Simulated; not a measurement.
# Al(111): modes of surface species, part 2 of 2

Aim: bond lengths and vibrational modes of species bound on Al(111).

DFT PBE, scalar-relativistic, plane waves, PAW; PAW set soft_1.

So far. Step 3 (Relaxation in the fixed cell: H at the fcc hollow site …): The largest force component left on a free atom is 0.99 meV/Å. Step 4 (Force constants among chosen sites: H at the fcc hollow …): The highest mode of the block lies at 923.7 cm⁻¹; the acoustic sum rule moved it by 0.0 cm⁻¹.

## 5. Relaxation in the fixed cell: H at the fcc hollow site, 0.5 monolayer

The slab carries H at the fcc hollow site, 0.5 monolayer. Its plane takes the lattice constant of the bulk relaxed at this level. The lowest layers are held, and the other atoms relax. The program lengthens the typed cell of 22.6 Å along the normal to 38.9 Å, as its cut-off of the electrostatics needs, and moves no atom.

System of this step: H at the fcc hollow site, 0.5 monolayer on Al(111). The cell holds 9 atoms: 8 Al and 1 H. Cell: a = 5.715 Å, b = 2.857 Å, c = 38.898 Å, α = 90.0°, β = 90.0°, γ = 60.0°. It derives from Al. Vacuum lies along c.

input.yaml reads:

```yaml
crystal:
  lattice:
    - [5.7146279101, 0.0, 0.0]
    - [1.4286619786, 2.4745030397, 0.0]
    - [0.0, 0.0, 22.552256907]
  atoms:
    - { symbol: Al, position: [0.0, 0.0, 0.332631] }
    - { symbol: Al, position: [0.5, 0.0, 0.332631] }
    - { symbol: Al, position: [0.166667, 0.333333, 0.436079] }
    - { symbol: Al, position: [0.666667, 0.333333, 0.436079] }
    - { symbol: Al, position: [0.833333, 0.666667, 0.539528] }
    - { symbol: Al, position: [0.333333, 0.666667, 0.539528] }
    - { symbol: Al, position: [0.0, 0.0, 0.642976] }
    - { symbol: Al, position: [0.5, 0.0, 0.642976] }
    - { symbol: H, position: [0.166667, 0.333333, 0.667369] }
  periodic: [true, true, false]
kpoints:
  mp_grid: { grid: [6, 12, 1] }
hamiltonian:
  xc: pbe
  pseudopotentials: { kind: paw, paw: { folder: soft_1 } }
scf:
  occupations: { method: methfessel_paxton, width: 0.15 }
output:
  forces: true
  eigenvalues: true
relax:
  adjacent_minimum: "off"
  f_tol: 0.003
  max_steps: 120
  constraints: [{ sites: [0, 1, 2, 3] }]
```

Command:

```
$ dft run input.yaml --threads 8 --pin off --max-ram 20480MiB --backend cpu --events-out ev --progress --plain --runs-dir out
```

Numbers of over 12 decimals in the logs are rounded to 6 here.

The program printed:

```text
[...]
Warning: crystal.lattice, of which some number shows no typed digit to judge by, misses the space group found at crystal.symmetry.tolerance 1.0e-5 by more than rounding, which is why this is a warning: the operation that it misses by the most changes a squared length by the fraction 4.42e-6, and from 1e-6 on that is taken for a strain and not for rounding. The run uses the lattice that is a stretch of the typed one,  [...]
[...]
atoms:
    - { symbol: Al, position: [0.0, 0.0, 0.192852] }
    - { symbol: Al, position: [0.5, 0, 0.192852] }
    - { symbol: Al, position: [0.166667, 0.333333, 0.252828] }
    - { symbol: Al, position: [0.666667, 0.333333, 0.252828] }
    - { symbol: Al, position: [0.834246, 0.665754, 0.310863] }
    - { symbol: Al, position: [0.333878, 0.666122, 0.312900] }
    - { symbol: Al, position: [-0.014339, 0.014339, 0.370561] }
    - { symbol: Al, position: [0.507098, -0.0070976, 0.370665] }
    - { symbol: H, position: [0.170273, 0.329727, 0.394719] }
[key lines of the parts left out:]
SCF converged after 6 iterations
Free energy (F): -4314.115614 eV
Fermi energy:    -3.964863 eV
```

Elapsed: 38 s, on 8 threads of Intel Xeon at 2.70GHz, shared host; peak memory 1.2 GiB; 4.3 min of CPU time.

Step by step:

```csv
step,energy less that of the first step (eV),largest force component (eV/Å)
1,0.0000,1.0499
2,-0.2286,0.5023
3,-0.2584,0.3380
4,-0.2793,0.0682
5,-0.2800,0.0092
6,-0.2801,0.0026
7,-0.2801,0.0015
```

The run keeps the 2 symmetry operations that it works with, so distortions that break them were not tested.

The atoms that moved most (Å):

```csv
atom,dx,dy,dz,length
H9,0.015,-0.009,0.303,0.304
Al7,-0.061,0.035,-0.086,0.112
Al8,0.030,-0.018,-0.082,0.090
Al5,0.004,-0.002,-0.076,0.076
```

The relaxed structure:

```cif
data_structure
_symmetry_space_group_name_H-M 'P 1'
_symmetry_Int_Tables_number 1
_cell_length_a 5.7146
_cell_length_b 2.8573
_cell_length_c 38.8982
_cell_angle_alpha 90.000
_cell_angle_beta 90.000
_cell_angle_gamma 60.000
_cell_volume 550.05
loop_
_atom_site_label
_atom_site_type_symbol
_atom_site_fract_x
_atom_site_fract_y
_atom_site_fract_z
_atom_site_occupancy
Al1 Al 0.00000 0.00000 0.19285 1
Al2 Al 0.50000 0.00000 0.19285 1
Al3 Al 0.16667 0.33333 0.25283 1
Al4 Al 0.66667 0.33333 0.25283 1
Al5 Al 0.83425 0.66575 0.31086 1
Al6 Al 0.33388 0.66612 0.31290 1
Al7 Al 0.98566 0.01434 0.37056 1
Al8 Al 0.50710 0.99290 0.37066 1
H9 H 0.17027 0.32973 0.39472 1
```

The largest force component left on a free atom is 1.5 meV/Å.

## 6. Modes of the chosen sites: H at the fcc hollow site, 0.5 monolayer

Only 3 sites are displaced (2 Al and 1 H), with their periodic images, and all others stay at rest. This gives the modes that are localised on these sites for less work than the whole matrix.

input.yaml reads:

```yaml
crystal:
  lattice:
    - [5.7146224374, -3.1597e-06, 0.0]
    - [1.4286592423, 2.4745046195, 0.0]
    - [0.0, 0.0, 38.8981947451]
  atoms:
    - { symbol: Al, position: [0.0, 0.0, 0.1928516173] }
    - { symbol: Al, position: [0.5, 0.0, 0.1928516173] }
    - { symbol: Al, position: [0.166667, 0.333333, 0.2528283306] }
    - { symbol: Al, position: [0.666667, 0.333333, 0.2528283306] }
    - { symbol: Al, position: [0.8342456057, 0.6657543943, 0.3108629085] }
    - { symbol: Al, position: [0.3338783534, 0.6661216466, 0.3129001362] }
    - { symbol: Al, position: [-0.0143389361, 0.0143389361, 0.3705608216] }
    - { symbol: Al, position: [0.5070975969, -0.0070975969, 0.3706648058] }
    - { symbol: H, position: [0.170273303, 0.329726697, 0.3947193939] }
  periodic: [true, true, false]
kpoints:
  mp_grid: { grid: [6, 12, 1] }
hamiltonian:
  xc: pbe
  pseudopotentials: { kind: paw, paw: { folder: soft_1 } }
scf:
  occupations: { method: methfessel_paxton, width: 0.15 }
output:
  eigenvalues: true
phonons:
  method: fd
  supercell: [1, 1, 1]
  displaced_sites: [6, 7, 8]
  rigid_motions: translations
```

The program printed:

```text
[...]
Crystal: 9 atoms, lattice volume = 550.054 Å³
Basis set: ecut = 420 eV, 10809 PW (Γ), exchange–correlation on 80×40×540 points (8 copies of the dense FFT grid, shifted against one another)
Bands: 22, of which v1, the nominal top of the filled ones, is band 13 counted from 1 (12 counted from 0)
Symmetry: 2 space group operations
k-points: 25 of 72 (time reversal used)
[...]
° read free of the cell's end (the report's vacuum.weakly_bound_levels)
[...]
force constants formed among 3 of 9 sites (Al 6, Al 7, H 8); the other 6 at rest. The modes move the named sites alone.
[...]
transpose residual: 6.5e-5 eV/Å²
[...]
unstable modes among the named sites: 0
  frequencies as built, with no sum rule (cm⁻¹): 81.73 86.41 167.53 168.04 180.08 287.23 464.18 587.39 876.96
  zero-point energy: 0.179749 eV/cell   skipped modes (ω ≤ 0): 0
[...]
[key lines of the parts left out:]
SCF converged after 11 iterations
Free energy (F): -4314.115614 eV
Fermi energy:    -3.964861 eV
```

Wall time 61 s (8 threads); peak memory 1.3 GiB.

The other atoms of the cell are at rest; shares are of the kinetic energy, a minus sign marks an imaginary mode, and where like sites share a mode the one named is one choice of several. Modes of the displaced sites:

```csv
mode,frequency (cm⁻¹),share of Al (%),share of H (%),site with the largest share,its share (%)
1,81.7,98,2,Al7,51
2,86.4,99,1,Al7,51
3,167.5,98,2,Al7,60
4,168.0,100,0,Al8,51
5,180.1,100,0,Al8,61
6,287.2,98,2,Al8,50
7,464.2,1,99,H9,99
8,587.4,2,98,H9,98
9,877.0,4,96,H9,96
```

The same force constants with another mass on the added atoms, against the natural mean mass; listed are the real modes with at least half of their motion on these atoms, followed through small steps of mass, less those that pass through avoided crossings, where the squared overlap of new and old mass-weighted patterns is under 0.8. Modes after a change of mass:

```csv
substitution,mode,frequency (cm⁻¹),after (cm⁻¹),ratio
D for H,7,464.2,330.8,1.403
D for H,8,587.4,420.6,1.397
D for H,9,877.0,632.6,1.386
```

The highest mode of the block lies at 877.0 cm⁻¹; the acoustic sum rule moved it by 0.0 cm⁻¹.

## 7. Letting the atoms settle: H at the fcc hollow site, 0.25 monolayer

The slab carries H at the fcc hollow site, 0.25 monolayer. Its plane takes the lattice constant of the bulk relaxed at this level. The lowest layers are held, and the other atoms relax. The program lengthens the typed cell of 22.6 Å along the normal to 38.9 Å, as its cut-off of the electrostatics needs, and moves no atom.

System of this step: H at the fcc hollow site, 0.25 monolayer on Al(111). The cell holds 17 atoms: 16 Al and 1 H. Its edges and angles: a = 5.715 Å, b = 5.715 Å, c = 38.898 Å, α = 90.0°, β = 90.0°, γ = 60.0°. It derives from Al. Vacuum lies along c.

input.yaml reads:

```yaml
crystal:
  lattice:
    - [5.7146279101, 0.0, 0.0]
    - [2.8573139551, 4.9490160815, 0.0]
    - [0.0, 0.0, 22.552256907]
  atoms:
    - { symbol: Al, position: [0.0, 0.0, 0.332631] }
    - { symbol: Al, position: [0.5, 0.0, 0.332631] }
    - { symbol: Al, position: [0.0, 0.5, 0.332631] }
    - { symbol: Al, position: [0.5, 0.5, 0.332631] }
    - { symbol: Al, position: [0.166667, 0.166667, 0.436079] }
    - { symbol: Al, position: [0.666667, 0.166667, 0.436079] }
    - { symbol: Al, position: [0.166667, 0.666667, 0.436079] }
    - { symbol: Al, position: [0.666667, 0.666667, 0.436079] }
    - { symbol: Al, position: [0.833333, 0.333333, 0.539528] }
    - { symbol: Al, position: [0.333333, 0.333333, 0.539528] }
    - { symbol: Al, position: [0.833333, 0.833333, 0.539528] }
    - { symbol: Al, position: [0.333333, 0.833333, 0.539528] }
    - { symbol: Al, position: [0.0, 0.0, 0.642976] }
    - { symbol: Al, position: [0.5, 0.0, 0.642976] }
    - { symbol: Al, position: [0.0, 0.5, 0.642976] }
    - { symbol: Al, position: [0.5, 0.5, 0.642976] }
    - { symbol: H, position: [0.166667, 0.166667, 0.667369] }
  periodic: [true, true, false]
kpoints:
  mp_grid: { grid: [6, 6, 1] }
hamiltonian:
  xc: pbe
  pseudopotentials: { kind: paw, paw: { folder: soft_1 } }
scf:
  occupations: { method: methfessel_paxton, width: 0.15 }
output:
  forces: true
  eigenvalues: true
relax:
  adjacent_minimum: "off"
  f_tol: 0.003
  max_steps: 120
  constraints: [{ sites: [0, 1, 2, 3, 4, 5, 6, 7] }]
```

The program printed:

```text
[...]
Crystal: 17 atoms, lattice volume = 1100.110 Å³
Basis set: ecut = 420 eV, 21657 PW (Γ), exchange–correlation on 80×80×540 points (8 copies of the dense FFT grid, shifted against one another)
Bands: 42, of which v1, the nominal top of the filled ones, is band 25 counted from 1 (24 counted from 0)
Symmetry: 6 space group operations
[...]
k-points: 7 of 36 (time reversal used)
[...]
- { symbol: Al, position: [0.666667, 0.166667, 0.252828] }
    - { symbol: Al, position: [0.166667, 0.666667, 0.252828] }
    - { symbol: Al, position: [0.666667, 0.666667, 0.252828] }
[...]
- { symbol: Al, position: [-0.00440022, -0.00440022, 0.372402] }
    - { symbol: Al, position: [0.508800, -0.00440022, 0.372402] }
    - { symbol: Al, position: [-0.00440022, 0.508800, 0.372402] }
    - { symbol: Al, position: [0.5, 0.500000, 0.372327] }
    - { symbol: H, position: [0.166667, 0.166667, 0.396301] }
[key lines of the parts left out:]
SCF converged after 4 iterations
Free energy (F): -8612.663202 eV
Fermi energy:    -4.046205 eV
```

It took 36 s on 8 threads; peak memory 1.8 GiB; 4.1 min of CPU time.

Relaxation path:

```csv
step,energy less that of the first step (eV),largest force component (eV/Å)
1,0.0000,0.9835
2,-0.2094,0.4872
3,-0.2639,0.0901
4,-0.2659,0.0173
5,-0.2660,0.0018
6,-0.2660,0.0017
```

Forces are held to the 6 operations that the run works with; a distortion that breaks them can't arise in this run.

The atoms that moved most (Å):

```csv
atom,dx,dy,dz,length
H17,0.000,0.000,0.365,0.365
Al11,0.000,0.000,-0.064,0.064
Al14,0.038,-0.022,-0.015,0.046
Al15,0.000,0.044,-0.015,0.046
Al13,-0.038,-0.022,-0.015,0.046
Al16,0.000,0.000,-0.018,0.018
Al9,0.005,-0.003,0.003,0.007
Al12,0.000,0.006,0.003,0.007
```

The largest force component left on a free atom is 1.7 meV/Å.

## 8. Force constants among chosen sites: H at the fcc hollow site, 0.25 monolayer

Only 4 sites are displaced (3 Al and 1 H), with their periodic images, and all others stay at rest. This gives the modes that are localised on these sites for less work than the whole matrix.

input.yaml reads:

```yaml
crystal:
  lattice:
    - [5.7146297219, 0.0, 0.0]
    - [2.857314861, 4.9490145124, 0.0]
    - [0.0, 0.0, 38.8981947451]
  atoms:
    - { symbol: Al, position: [0.0, 0.0, 0.1928516173] }
    - { symbol: Al, position: [0.5, 0.0, 0.1928516173] }
    - { symbol: Al, position: [0.0, 0.5, 0.1928516173] }
    - { symbol: Al, position: [0.5, 0.5, 0.1928516173] }
    - { symbol: Al, position: [0.1666666667, 0.1666666667, 0.2528283306] }
    - { symbol: Al, position: [0.6666666667, 0.1666666667, 0.2528283306] }
    - { symbol: Al, position: [0.1666666667, 0.6666666667, 0.2528283306] }
    - { symbol: Al, position: [0.6666666667, 0.6666666667, 0.2528283306] }
    - { symbol: Al, position: [0.8345848761, 0.3327075619, 0.3128899674] }
    - { symbol: Al, position: [0.3327075619, 0.3327075619, 0.3128899674] }
    - { symbol: Al, position: [0.8333333333, 0.8333333333, 0.3111598272] }
    - { symbol: Al, position: [0.3327075619, 0.8345848761, 0.3128899674] }
    - { symbol: Al, position: [-0.0044002238, -0.0044002238, 0.3724019773] }
    - { symbol: Al, position: [0.5088004476, -0.0044002238, 0.3724019773] }
    - { symbol: Al, position: [-0.0044002238, 0.5088004476, 0.3724019773] }
    - { symbol: Al, position: [0.5, 0.5, 0.3723267437] }
    - { symbol: H, position: [0.1666666667, 0.1666666667, 0.3963014763] }
  periodic: [true, true, false]
kpoints:
  mp_grid: { grid: [6, 6, 1] }
hamiltonian:
  xc: pbe
  pseudopotentials: { kind: paw, paw: { folder: soft_1 } }
scf:
  occupations: { method: methfessel_paxton, width: 0.15 }
output:
  eigenvalues: true
phonons:
  method: fd
  supercell: [1, 1, 1]
  displaced_sites: [12, 13, 14, 16]
  rigid_motions: translations
```

The program printed:

```text
[...]
Crystal: 17 atoms, lattice volume = 1100.110 Å³
Basis set: ecut = 420 eV, 21657 PW (Γ), exchange–correlation on 80×80×540 points (8 copies of the dense FFT grid, shifted against one another)
Bands: 42, of which v1, the nominal top of the filled ones, is band 25 counted from 1 (24 counted from 0)
Symmetry: 6 space group operations
k-points: 7 of 36 (time reversal used)
[...]
force constants formed among 4 of 17 sites (Al 12, Al 13, Al 14, H 16); the other 13 at rest. The modes move the named sites alone.
[...]
transpose residual: 4.9e-5 eV/Å²
[...]
unstable modes among the named sites: 0
  frequencies as built, with no sum rule (cm⁻¹): 112.39 112.39 140.75 162.69 162.69 163.48 236.89 236.89 285.82 535.75 535.75 837.01
  zero-point energy: 0.218366 eV/cell   skipped modes (ω ≤ 0): 0
[...]
[key lines of the parts left out:]
SCF converged after 12 iterations
Free energy (F): -8612.663202 eV
Fermi energy:    -4.046205 eV
```

The job ended after 59 s (8 threads; peak memory 2.5 GiB; 6.7 min of CPU time).

The other atoms of the cell are at rest; shares are of the kinetic energy, a minus sign marks an imaginary mode, and where like sites share a mode the one named is one choice of several. Modes of the displaced sites:

```csv
mode,frequency (cm⁻¹),share of Al (%),share of H (%),site with the largest share,its share (%)
1,112.4,100,0,Al13,42
2,112.4,100,0,Al15,51
3,140.8,100,0,Al13,33
4,162.7,100,0,Al14,50
5,162.7,100,0,Al15,67
6,163.5,99,1,Al15,33
7,236.9,100,0,Al13,42
8,236.9,100,0,Al15,51
9,285.8,97,3,Al15,32
10,535.7,1,99,H17,99
11,535.7,1,99,H17,99
12,837.0,4,96,H17,96
```

The same force constants with another mass on the added atoms, against the natural mean mass; listed are the real modes with at least half of their motion on these atoms, followed through small steps of mass, less those that pass through avoided crossings, where the squared overlap of new and old mass-weighted patterns is under 0.8. Modes after a change of mass:

```csv
substitution,mode,frequency (cm⁻¹),after (cm⁻¹),ratio
D for H,10,535.7,380.2,1.409
D for H,11,535.7,380.2,1.409
D for H,12,837.0,605.1,1.383
```

The highest mode of the block lies at 837.0 cm⁻¹; the acoustic sum rule moved it by 0.0 cm⁻¹.

## 9. All members side by side

The members are set side by side.

The anchoring bond is the shortest distance from the first added atom to the slab, and like atoms elsewhere in the cell can differ; degenerate modes stand as often as they occur. The species side by side:

```csv
species,coverage (monolayer),anchoring bond,its length (Å),highest level (cm⁻¹),second (cm⁻¹),third (cm⁻¹)
H at the fcc hollow site,1,H-Al,1.94,923.7,408.9,408.9
H at the fcc hollow site,0.5,H-Al,1.912,877,587.4,464.2
H at the fcc hollow site,0.25,H-Al,1.932,837,535.7,535.7
```

## 10. What came out

| Property | Result |
| --- | --- |
| highest mode of the block of 2 sites, H at the fcc hollow site, 1 monolayer | 923.7 cm⁻¹ |
| highest mode of the block of 3 sites, H at the fcc hollow site, 0.5 monolayer | 877.0 cm⁻¹ |
| highest mode of the block of 4 sites, H at the fcc hollow site, 0.25 monolayer | 837.0 cm⁻¹ |

With H at the fcc hollow site, 1 monolayer the highest mode of the block lies at 924 cm⁻¹, 96 % on H. With H at the fcc hollow site, 0.5 monolayer the highest mode of the block lies at 877 cm⁻¹, 96 % on H. With H at the fcc hollow site, 0.25 monolayer the highest mode of the block lies at 837 cm⁻¹, 96 % on H. With all atoms beyond the displaced ones at rest, modes that spread into the slab are only rough; stretches of light atoms, well above the modes of the substrate atoms, are the least affected. Periodic images of the cell move in phase at the zone centre, so coupling to the images is part of these frequencies. Modes of hydrogen are strongly anharmonic, so measured lines can lie well away from these harmonic values. These are harmonic frequencies at zero temperature: anharmonic shifts, linewidths and thermal expansion are left out. The runs are without spin polarisation, although the cell has an odd electron count.

[Logs are printed without paths, hosts, clocks, repeated set-up lines and the standing remarks that a program may print on its own settings, such as how far it seeks lower states.]

[Hosts, paths, dates, database ids (printed as entryN), source tags and the programs' standing remarks are cut or masked in the printed files.]
